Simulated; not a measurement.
# Calculated records

## Stack of 1T-NiS2 under 2H-MoSSe, upper layer turned by 180° in a perpendicular field

The cell holds 6 atoms: 3 S, 1 Ni, 1 Se and 1 Mo. Cell: a = 3.259 Å, b = 3.259 Å, c = 26.575 Å, α = 90.0°, β = 90.0°, γ = 120.0°. Regions: layer 1: 1T-NiS2, 3 atoms (2 S and 1 Ni); layer 2: 2H-MoSSe, 3 atoms (1 Se, 1 Mo and 1 S). Vacuum lies along c.

```
method                                     : plane-wave DFT, PBE-D3(BJ), built-in PAW (and 1 further level or step)
program                                    : unnamed code
settings of one run                        : cutoff 420 eV, 18×18×1 k-mesh, smearing width 0.02585 eV, 2 layers, stack of 1T-NiS2 under 2H-MoSSe, upper layer turned by 180°, PAW set soft 2
cost                                       : 4 runs, 5.6 min in all on 2 threads of Arm Neoverse V1, shared host (the runs of this entry)
notes                                      : This run has no spin polarisation, although Ni can carry a moment. The program’s warnings: xc potential rough in thin density. Semilocal functionals give gaps that are too small, and excitons are not included. The main runs have no spin polarisation; a magnetic state could lie lower and would change these results. Spin-orbit coupling is left out, which matters for the bands of elements this heavy.
gap without field                          : 0.110 eV
ionisation energy, upper face              : 5.79 eV
electron affinity, upper face              : 5.68 eV
step between the vacuum levels             : 0.386 eV
equivalent conductor thickness, atoms held : 10.3 Å
```

The induced dipole equals that of a perfect conductor 10.33 Å thick, while the outer atoms lie 8.57 Å apart; an out-of-plane ε follows only once a thickness t is chosen, by 1 − 1/ε = 10.33 Å / t. The two faces differ: the vacuum level above lies 0.39 eV higher than the one below.

[Logs are printed without paths, hosts, clocks, repeated set-up lines and the standing remarks that a program may print on its own settings, such as how far it seeks lower states.]

[Hosts, paths, dates, database ids (printed as entryN), source tags and the programs' standing remarks are cut or masked in the printed files.]

[Maps of the electrostatic potential energy from the program leave out the sawtooth potential of an applied field or a dipole correction, so their vacuum need not be flat; planar profiles and work functions include it.]
